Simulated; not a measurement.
# A GaN/AlN heterostructure: alignment and tunnelling, part 2 of 5

Aim: the band alignment of GaN/AlN and what a thin layer of the second crystal passes. The lead is GaN zinc blende(001) and the layer set into it AlN zinc blende(001), on a common net of side 3.217 Å (+0.0 % and +3.4 % against typed lattice constants near PBE's). Layer spacings come from each crystal relaxed along the normal on that net, and the joins take bond lengths estimated from both crystals. The first steps treat the bulk crystals alone. A measured valence offset exists (0.60 eV, GaN higher) and is compared at the end.

PBE DFT, plane waves, PAW files (the session's first sound run).

So far. Step 3 (Band edges, strain -0.0001, crystal GaN zinc …): The searched edges give 1.54 eV, as on the mesh.

### Step 4. Relaxing along the normal, strain 0.034, crystal AlN zinc blende(001)

System of this step: AlN. Symmetry: I-4m2, No. 119, tetragonal system. The conventional cell has a = 3.217 Å, b = 3.217 Å, c = 4.295 Å, α = 90.00°, β = 90.00°, γ = 90.00°. Nearest to Al lie 4 N at 1.93 Å. Nearest to N lie 4 Al at 1.93 Å. Farther neighbours and most contacts between anions are not listed.

The crystal is held to the common net and relaxed along the normal.

Contents of input.yaml:

```yaml
crystal:
  lattice:
    - [3.217, 0.0, 0.0]
    - [0.0, 3.217, 0.0]
    - [0.0, 0.0, 4.2953324789]
  atoms:
    - { symbol: Al, position: [0.0, 0.0, 0.0] }
    - { symbol: "N", position: [0.5, 0.0, 0.25] }
    - { symbol: Al, position: [0.5, 0.5, 0.5] }
    - { symbol: "N", position: [0.0, 0.5, 0.75] }
kpoints:
  mp_grid: { grid: [8, 8, 6] }
scf:
  occupations: { method: fixed }
  max_iter: 120
hamiltonian:
  xc: pbe
output: {}
relax:
  f_tol: 0.01
  max_steps: 40
  cell: { fix: [a, b, angles] }
```

Command:

```console
dft run input.yaml --threads 4 --pin off --max-ram 16384MiB --backend cpu --events-out ev --progress --plain --runs-dir out
```

Numbers of over 12 decimals in the logs are rounded to 6 here.

What it wrote:

```text
[...]
Crystal: 4 atoms, lattice volume = 44.453 Å³
Basis set: ecut = 420 eV, 855 PW (Γ), exchange–correlation on 48×48×60 points (8 copies of the dense FFT grid, shifted against one another)
Bands: 12, of which v1, the nominal top of the filled ones, is band 8 counted from 1 (7 counted from 0)
Symmetry: 16 space group operations
[...]
k-points: 60 of 384 (time reversal used)
[...]
SCF iter   1: F=—  HF=-1848.343231 eV  |F-HF|=—  |Δ(HF+E_count)|=         —  Δρ=6.87e-4  dr2=9.50e-5  ethr=1.77e-3  ⟨swp⟩=4.9  Hψ=3953  notcnv=0  defer=76
[...]
SCF iter   6: F=-1848.343631 eV  HF=-1848.343631 eV  |F-HF|=1.70e-10  |Δ(HF+E_count)|=   4.29e-9  Δρ=9.88e-7  dr2=1.78e-10  ethr=5.28e-11  ⟨swp⟩=1.1  Hψ=2291  notcnv=0
SCF 1 converged in 6 iterations: F = -1848.343631 eV  dr2 = 1.78e-10
[...]
relax step   1: F+E_penalty+E_count = -1848.34363081 eV  Δ(F+E_penalty+E_count) = +0.000e0 eV  max|allowed force component| = 2.116e-16 eV/Å  Δτ_max = 0.0000 Å  P = -7.454 GPa  Ω = 44.453 Å³  fix = [a, b, alpha, beta, gamma]  reactions: a -9.659, b -9.659 GPa  (6 SCF iters, dr2 threshold 1.00e-7 eV, accepted)
Crystal: 4 atoms, lattice volume = 44.121 Å³
Basis set: ecut = 420 eV, 847 PW (Γ), exchange–correlation on 48×48×60 points (8 copies of the dense FFT grid, shifted against one another)
[...]
SCF iter   4: F=-1848.349200 eV  HF=-1848.349200 eV  |F-HF|=1.17e-7  |Δ(HF+E_count)|=   2.55e-6  Δρ=2.52e-5  dr2=1.52e-7  ethr=2.50e-9  ⟨swp⟩=2.4  Hψ=2556  notcnv=0
SCF 2 converged in 4 iterations: F = -1848.349200 eV  dr2 = 1.52e-7
relax step   2: F+E_penalty+E_count = -1848.34920032 eV  Δ(F+E_penalty+E_count) = -5.570e-3 eV  max|allowed force component| = 7.980e-17 eV/Å  Δτ_max = 0.0000 Å  P = -6.244 GPa  Ω = 44.121 Å³  energy of the carried Pulay correction = +9.910e-4 eV  fix = [a, b, alpha, beta, gamma]  reactions: a -8.681, b -8.681 GPa  (4 SCF iters, dr2 threshold 4.00e-7 eV, accepted)
Crystal: 4 atoms, lattice volume = 43.849 Å³
[...]
SCF iter   4: F=-1848.351181 eV  HF=-1848.351181 eV  |F-HF|=9.07e-8  |Δ(HF+E_count)|=   2.30e-6  Δρ=2.20e-5  dr2=1.17e-7  ethr=2.50e-9  ⟨swp⟩=2.2  Hψ=2535  notcnv=0
SCF 3 converged in 4 iterations: F = -1848.351181 eV  dr2 = 1.17e-7
[...]
relax step   3: F+E_penalty+E_count = -1848.35118148 eV  Δ(F+E_penalty+E_count) = -1.981e-3 eV  max|allowed force component| = 1.457e-16 eV/Å  Δτ_max = 0.0000 Å  P = -5.230 GPa  Ω = 43.849 Å³  energy of the carried Pulay correction = +1.807e-3 eV  fix = [a, b, alpha, beta, gamma]  reactions: a -7.843, b -7.843 GPa  (4 SCF iters, dr2 threshold 4.00e-7 eV, accepted)
[...]
relax step   4: F+E_penalty+E_count = -1848.34966484 eV  Δ(F+E_penalty+E_count) = +1.517e-3 eV  max|allowed force component| = 9.714e-17 eV/Å  Δτ_max = 0.0000 Å  P = -5.292 GPa  Ω = 43.849 Å³  fix = [a, b, alpha, beta, gamma]  reactions: a -7.882, b -7.882 GPa  stress off target by 1.12e-1 GPa on what of the cell is left free  SCF on the basis re-selected at this cell (its energy is not comparable with the rows above)  (5 SCF iters)
[...]
relax step   5: F+E_penalty+E_count = -1848.34973957 eV  Δ(F+E_penalty+E_count) = -7.473e-5 eV  max|allowed force component| = 1.093e-16 eV/Å  Δτ_max = 0.0000 Å  P = -5.209 GPa  Ω = 43.827 Å³  energy of the carried Pulay correction = +6.689e-5 eV  fix = [a, b, alpha, beta, gamma]  reactions: a -7.813, b -7.813 GPa  (4 SCF iters, dr2 threshold 3.15e-8 eV, accepted)
[...]
SCF iter   4: F=-1848.349639 eV  HF=-1848.349639 eV  |F-HF|=4.05e-11  |Δ(HF+E_count)|=  5.96e-10  Δρ=4.28e-7  dr2=2.21e-11  ethr=1.00e-12  ⟨swp⟩=2.8  Hψ=2640  notcnv=0
SCF 6 converged in 4 iterations: F = -1848.349639 eV  dr2 = 2.21e-11
relax step   6: F+E_penalty+E_count = -1848.34963907 eV  Δ(F+E_penalty+E_count) = +1.005e-4 eV  max|allowed force component| = 1.102e-16 eV/Å  Δτ_max = 0.0000 Å  P = -5.210 GPa  Ω = 43.827 Å³  fix = [a, b, alpha, beta, gamma]  reactions: a -7.813, b -7.813 GPa  stress off target by 4.42e-3 GPa on what of the cell is left free  SCF on the basis re-selected at this cell (its energy is not comparable with the rows above)  (4 SCF iters)
[...]
SCF converged after 4 iterations
Free energy (F): -1848.349639 eV
[...]
Internal energy: -1848.349639 eV  (E = F + TS)
E sigma→0 (E₀):  -1848.349639 eV
Fermi energy:    6.645693 eV
[...]
--- Stress (GPa, compression-positive) ---
       -7.813009       0.000000      -0.000000
        0.000000      -7.813009       0.000000
       -0.000000       0.000000      -0.004417
  P = ⅓ Tr σ = -5.2101 GPa (-52.101 kbar)
--- Relaxed structure (4 steps of the walk, 4 accepted, 2 SCFs on fresh bases) ---
[...]
cell:  # Å, volume = 43.8266 Å³
    - [3.217, 0, 0]
    - [0, 3.217, 0]
    - [0, 0, 4.234829]
  atoms:
    - { symbol: Al, position: [0, 0, 0] }
    - { symbol: N, position: [0.5, 0, 0.25] }
    - { symbol: Al, position: [0.5, 0.5, 0.5] }
    - { symbol: N, position: [0, 0.5, 0.75] }
```

Run time: 4.5 s. Hardware: 4 threads of Arm Neoverse V1, shared host; peak memory 0.34 GiB.

Step by step:

```csv
step,energy less that of the first step (eV),largest force component (eV/Å),pressure (GPa),volume (Å³)
1,0.0000,0.0000,-7.45,44.45
2,-0.0056,0.0000,-6.24,44.12
3,-0.0076,0.0000,-5.23,43.85
4*,-0.0060,0.0000,-5.29,43.85
5,-0.0061,0.0000,-5.21,43.83
6*,-0.0060,0.0000,-5.21,43.83
```

Relaxation steps marked * repeat the geometry before them on a plane-wave basis chosen anew for their cell, so energy and pressure can jump there.

Forces are held to the 16 operations that the run works with; a distortion that breaks them can't arise in this run.

```csv
"conventional cell, symmetrised",before,after,change
a (Å),3.217,3.217,+0.0 %
b (Å),3.217,3.217,+0.0 %
c (Å),4.295,4.235,-1.4 %
volume (Å³/atom),11.11,10.96,-1.4 %
```

Final coordinates:

```cif
data_structure
_symmetry_space_group_name_H-M 'P 1'
_symmetry_Int_Tables_number 1
_cell_length_a 3.2170
_cell_length_b 3.2170
_cell_length_c 4.2348
_cell_angle_alpha 90.000
_cell_angle_beta 90.000
_cell_angle_gamma 90.000
_cell_volume 43.83
loop_
_atom_site_label
_atom_site_type_symbol
_atom_site_fract_x
_atom_site_fract_y
_atom_site_fract_z
_atom_site_occupancy
Al1 Al 0.00000 0.00000 0.00000 1
N2 N 0.50000 0.00000 0.25000 1
Al3 Al 0.50000 0.50000 0.50000 1
N4 N 0.00000 0.50000 0.75000 1
```

This step gave:

```
free energy  : -1848.3496 eV
Fermi energy : 6.646 eV
pressure     : -5.210 GPa
```

### Step 5. Band edges, strain 0.034, crystal AlN zinc blende(001)

The band edges of the next crystal.

Edit input.yaml of step 4 so:

```diff
@@ -4,3 +4,3 @@
     - [0.0, 3.217, 0.0]
-    - [0.0, 0.0, 4.2953324789]
+    - [0.0, 0.0, 4.2348286212]
   atoms:
@@ -12,2 +12,3 @@
   mp_grid: { grid: [8, 8, 6] }
+  band_path: { path: [VBM, CBM], npoints: 24 }
 scf:
@@ -17,6 +18,7 @@
   xc: pbe
-output: {}
-relax:
-  f_tol: 0.01
-  max_steps: 40
-  cell: { fix: [a, b, angles] }
+output:
+  eigenvalues: true
+checkpoint:
+  write: AlN.run
+  compress: false
+  write_wavefunctions: false
```

What it wrote:

```text
[...]
Crystal: 4 atoms, lattice volume = 43.827 Å³
Basis set: ecut = 420 eV, 847 PW (Γ)
Bands: 12, of which v1, the nominal top of the filled ones, is band 8 counted from 1 (7 counted from 0)
Symmetry: 16 space group operations
[...]
k-points: 60 of 384 (time reversal used)
[...]
SCF iter   1: F=—  HF=-1848.349276 eV  |F-HF|=—  |Δ(HF+E_count)|=         —  Δρ=7.27e-4  dr2=1.14e-4  ethr=1.77e-3  ⟨swp⟩=4.8  Hψ=3959  notcnv=0  defer=81
[...]
SCF iter   6: F=-1848.349595 eV  HF=-1848.349595 eV  |F-HF|=1.65e-10  |Δ(HF+E_count)|=   7.70e-9  Δρ=1.02e-6  dr2=1.70e-10  ethr=4.99e-11  ⟨swp⟩=3.5  Hψ=3892  notcnv=0
SCF 1 converged in 6 iterations: F = -1848.349595 eV  dr2 = 1.70e-10
[...]
SCF converged after 6 iterations
Free energy (F): -1848.349595 eV
[...]
Internal energy: -1848.349595 eV  (E = F + TS)
E sigma→0 (E₀):  -1848.349595 eV
Fermi energy:    6.645725 eV
[...]
--- Band table (eV; the first three rows and the last of 60) ---
  k-point 0: bands = [... 4 lower, 4.3849, 6.3891, 6.3891, 6.6457, 9.6095, 10.1960, 14.0390, 18.5081]
  k-point 1: bands = [... 4 lower, 4.4962, 5.9936, 6.2241, 6.2241, 10.0956, 10.9221, 14.2499, 17.9828]
  k-point 2: bands = [... 4 lower, 4.8135, 4.8277, 5.8033, 5.8033, 11.3145, 12.1149, 14.8670, 16.8782]
  k-point 59: bands = [... 4 lower, 3.1550, 3.1550, 3.8495, 3.8495, 12.8863, 12.8863, 17.5276, 17.5276]
```

Run time: 2.2 s. Hardware: 4 threads; peak memory 0.32 GiB.

Numbers from this step:

```
gap on the k-mesh : 2.964 eV
gap on path       : 2.964 eV, by band count; negative where bands overlap
```

Levels at VBM (eV): -4.48, -2.26, -2.26, -0.26, -0.26, 0.00, 2.96, 3.55, 7.39.

The searched edges give 2.96 eV, as on the mesh.

### Step 6. T(E) of the stack, stack GaN 16 / AlN 2, barrier thickness 2.17 Å

This step: PBE DFT, plane waves, PAW files; ballistic transmission by layer matching, the first crystal as both leads.

System of this step: GaN (16) / AlN (2). The cell holds 18 atoms: 8 Ga, 9 N and 1 Al. Cell: a = 3.217 Å, b = 3.217 Å, c = 20.435 Å, α = 85.5°, β = 85.5°, γ = 90.0°. Regions: 0: GaN, 16 atoms (8 Ga and 8 N); 1: AlN, 2 atoms (1 Al and 1 N). The structure's axis is c.

The layer is set into the first crystal, whose middle serves as both leads. T(E) is solved over a window about the lead's gap, at the wavevectors (0, 0).

Contents of input.yaml:

```yaml
crystal:
  lattice:
    - [3.217, 0.0, 0.0]
    - [0.0, 3.217, 0.0]
    - [1.6085, 1.6085, 20.3078702485]
  atoms:
    - { symbol: Ga, position: [0.0, 0.0, 0.0] }
    - { symbol: "N", position: [0.4720096876, -0.0279903124, 0.0559806247] }
    - { symbol: Ga, position: [0.4440193753, 0.4440193753, 0.1119612494] }
    - { symbol: "N", position: [-0.0839709371, 0.4160290629, 0.1679418741] }
    - { symbol: Ga, position: [-0.1119612494, -0.1119612494, 0.2239224989] }
    - { symbol: "N", position: [0.3600484382, -0.1399515618, 0.2799031236] }
    - { symbol: Ga, position: [0.3320581259, 0.3320581259, 0.3358837483] }
    - { symbol: "N", position: [-0.1959321865, 0.3040678135, 0.391864373] }
    - { symbol: Ga, position: [-0.2239224989, -0.2239224989, 0.4478449977] }
    - { symbol: "N", position: [0.2480871888, -0.2519128112, 0.5038256224] }
    - { symbol: Ga, position: [0.2200968764, 0.2200968764, 0.5598062471] }
    - { symbol: "N", position: [-0.3078934359, 0.1921065641, 0.6157868719] }
    - { symbol: Ga, position: [-0.3358837483, -0.3358837483, 0.6717674966] }
    - { symbol: "N", position: [0.1361259394, -0.3638740606, 0.7277481213] }
    - { symbol: Ga, position: [0.108135627, 0.108135627, 0.783728746] }
    - { symbol: "N", position: [-0.4198546854, 0.0801453146, 0.8397093707] }
    - { symbol: Al, position: [-0.4466758072, -0.4466758072, 0.8933516144] }
    - { symbol: "N", position: [0.0272577678, -0.4727422322, 0.9454844645] }
kpoints:
  mp_grid: { grid: [8, 8, 1] }
scf:
  occupations: { method: fixed }
  max_iter: 120
hamiltonian:
  xc: pbe
output:
  eigenvalues: true
  transmission:
    leads: [[7, 9]]
    kpoints: [[0.0, 0.0]]
    e_range: [-1.5, 3.5]
    de: 0.06
  write_potential: true
  write_density: true
  volumetric_format: npy
```

What it wrote:

```text
Warning: crystal.symmetry: narrowed to the stabiliser of the k-point mesh — unitary ops 4 → 1; excluded 3 operations that carry a point of the 8×8×1 mesh (shift [0, 0, 0]) off the mesh (the run samples exactly the mesh kpoints.mp_grid names, as under crystal.symmetry.detect: false, and its converged state has the mesh's symmetry, not the crystal's; ε∞, the Born charges and the force constants of a linear response (`dielectric:` by the response, `phonons.method: dfpt`) are averaged over those of the crystal's operations that the state keeps within a tolerance, where `mesh_tensors`, `unaveraged_element` or `gamma_mean_max_change_ev_ang2` stands beside them; [rest of the remark cut]
[...]
Crystal: 18 atoms, lattice volume = 210.168 Å³
Basis set: ecut = 420 eV, 4079 PW (Γ)
Bands: 94, of which v1, the nominal top of the filled ones, is band 76 counted from 1 (75 counted from 0)
Symmetry: 1 space group operations
k-points: 34 of 64 (time reversal used)
[...]
SCF iter   1: F=—  HF=-34267.420965 eV  |F-HF|=—  |Δ(HF+E_count)|=         —  Δρ=8.11e-4  dr2=4.01e-3  ethr=1.77e-3  ⟨swp⟩=4.9  Hψ=9997  notcnv=0  defer=523
[...]
SCF iter   7: F=-34267.422252 eV  HF=-34267.422252 eV  |F-HF|=6.62e-9  |Δ(HF+E_count)|=   2.25e-7  Δρ=3.70e-6  dr2=2.63e-8  ethr=6.58e-11  ⟨swp⟩=11.5  Hψ=12869  notcnv=0
SCF 1 converged in 7 iterations: F = -34267.422252 eV  dr2 = 2.63e-8
[...]
transmission: 3 of 26 steps passed
transmission: 7 of 26 steps passed
[...]
transmission: 26 of 26 steps passed
SCF converged after 7 iterations
Free energy (F): -34267.422252 eV
[...]
Internal energy: -34267.422252 eV  (E = F + TS)
E sigma→0 (E₀):  -34267.422252 eV
Fermi energy:    8.983503 eV
[...]
--- Band table (eV; the first three rows and the last of 34) ---
  k-point 0: bands = [... 72 lower, 8.6759, 8.9639, 8.9818, 8.9835, 10.6952, 11.9032, 12.0810, 12.3352, ... 14 higher]
  k-point 1: bands = [... 72 lower, 8.6693, 8.7264, 8.7942, 8.9407, 11.5837, 12.2240, 12.4536, 12.8546, ... 14 higher]
  k-point 2: bands = [... 72 lower, 8.4339, 8.5010, 8.6092, 8.7926, 12.8107, 12.8992, 13.0973, 13.6804, ... 14 higher]
  k-point 33: bands = [... 72 lower, 6.3528, 6.3614, 6.4573, 6.4644, 12.2572, 12.4713, 12.6611, 13.2269, ... 14 higher]
--- Transmission ---
  basis      : 89 plane waves across, 26 finite elements along
  points     : 1, as listed
  energies   : 84 from -1.500000 to 3.480000 eV about the Fermi level, 0.060000 eV apart; the leads are filled to 0.855847 eV, and channels, transmission and decay are at 0.840000 eV
  crystal 0  : N1Ga1, at the sites [7, 9], period 2.2737 Å, over 18.19 Å; its Hamiltonian steps by up to 1.4 meV
    offset         : up to 0.0000 Å between an atom of the period and one for which it stands
    channels       : 0.000000e0 a spin
    conductance    : none, the energies end too early or step too widely for 300 K: set another output.transmission.e_range or a lower de, or, where they end at an eighth of basis.ecutwfc, a higher one
    slowest decay  : 0.1198 /Å at (0.0000, 0.0000)
  junction   : crystal 0 to crystal 0, 9.15 to 27.19 Å
    transmission   : 0.000000e0 a spin
[...]
```

Elapsed: 23 s, on 4 threads; peak memory 1 GiB.

A gap read on the k-mesh alone can miss the band edges.

Numbers from this step:

```
free energy                                     : -34267.4223 eV
Fermi energy                                    : 8.984 eV
gap on the k-mesh                               : 1.712 eV
potential step in the lower lead                : 1.4 meV
slowest decay in the lead, at its filling level : 0.1198 Å⁻¹
```

One spin. The transmission, mean over the listed wavevectors by energy, zero at the highest filled level on the SCF mesh:

```csv
energy (eV),"transmission, mean over the listed wavevectors"
-1.380,2.26
-1.200,2.21
-1.020,2.16
-0.780,2.06
-0.600,1.96
-0.420,1.81
-0.180,1.47
0.000,0.827
0.180,0
0.420,0
0.600,0
0.780,0
1.020,0
1.200,0
1.380,0
1.620,0.225
1.800,0.701
1.980,0.797
2.220,0.849
2.400,0.870
2.580,0.884
2.820,0.893
2.880,0.894
3.000,0.891
3.180,0.841
3.420,1.12
```

Lower lead, k parallel (0, 0); values up to 1.5 1/Å, a degenerate pair printed once or twice; energies at which all values exceed this have no row. The Im kz of the slowest decaying states by energy, zero at the highest filled level on the SCF mesh:

```csv
energy (eV),decay 1 (Å⁻¹),decay 2 (Å⁻¹),decay 3 (Å⁻¹),decay 4 (Å⁻¹)
-1.380,0.945,-,-,-
-1.200,0.924,-,-,-
-1.020,0.902,-,-,-
-0.780,0.874,-,-,-
-0.600,0.852,-,-,-
-0.420,0.831,-,-,-
-0.180,0.803,-,-,-
0.000,0.781,-,-,-
0.180,0.0650,0.168,0.168,0.760
0.420,0.102,0.282,0.282,0.731
0.600,0.115,0.339,0.339,0.708
0.780,0.120,0.385,0.385,0.685
1.020,0.116,0.434,0.434,0.654
1.200,0.105,0.466,0.466,0.630
1.380,0.0833,0.493,0.493,0.605
1.620,0.525,0.525,0.569,1.37
1.800,0.541,0.546,0.546,1.34
1.980,0.512,0.564,0.564,1.31
2.220,0.469,0.586,0.586,1.27
2.400,0.434,0.601,0.601,1.24
2.580,0.395,0.614,0.614,1.21
2.820,0.336,0.630,0.630,1.17
3.000,0.281,0.640,0.640,1.14
3.180,0.211,0.650,0.650,1.11
3.420,0.660,0.661,1.07,-
```

Lower lead, k parallel (0, 0). Re kz of states that move upwards against energy, zero at the highest filled level on the SCF mesh:

```csv
energy (eV),channel 1 (Å⁻¹),channel 2 (Å⁻¹),channel 3 (Å⁻¹)
-1.50,-0.734,-0.734,-0.355
-1.38,-0.692,-0.692,-0.333
-1.26,-0.651,-0.651,-0.312
-1.08,-0.590,-0.590,-0.280
-0.96,-0.549,-0.549,-0.258
-0.84,-0.508,-0.508,-0.236
-0.72,-0.466,-0.466,-0.214
-0.54,-0.400,-0.400,-0.179
-0.42,-0.353,-0.353,-0.156
-0.30,-0.301,-0.301,-0.130
-0.18,-0.242,-0.242,-0.103
0.00,-0.117,-0.117,-0.0482
0.12,-,-,-
0.24,-,-,-
0.36,-,-,-
0.54,-,-,-
0.66,-,-,-
0.78,-,-,-
0.90,-,-,-
1.08,-,-,-
1.20,-,-,-
1.32,-,-,-
1.44,-,-,-
1.62,0.0283,-,-
1.74,0.0756,-,-
1.86,0.106,-,-
1.98,0.133,-,-
2.16,0.169,-,-
2.28,0.191,-,-
2.40,0.213,-,-
2.52,0.235,-,-
2.70,0.267,-,-
2.82,0.288,-,-
2.94,0.309,-,-
3.06,0.330,-,-
3.24,0.362,-,-
3.36,0.384,-,-
3.48,-1.26,0.407,-
```

At the listed wavevectors the lead's channels close after -0.00 eV and open again at +1.62 eV (grid energies). At +1.82 eV, 0.2 eV over the upper of these grid energies, the mean transmission is 0.72, and at -0.20 eV it is 1.5. In the worse lead the potential repeats within 1.4 meV, which the program lets pass.

(Continued in part 3 of 5.)

[Logs are printed without paths, hosts, clocks, repeated set-up lines and the standing remarks that a program may print on its own settings, such as how far it seeks lower states.]

[Hosts, paths, dates, database ids (printed as entryN), source tags and the programs' standing remarks are cut or masked in the printed files.]
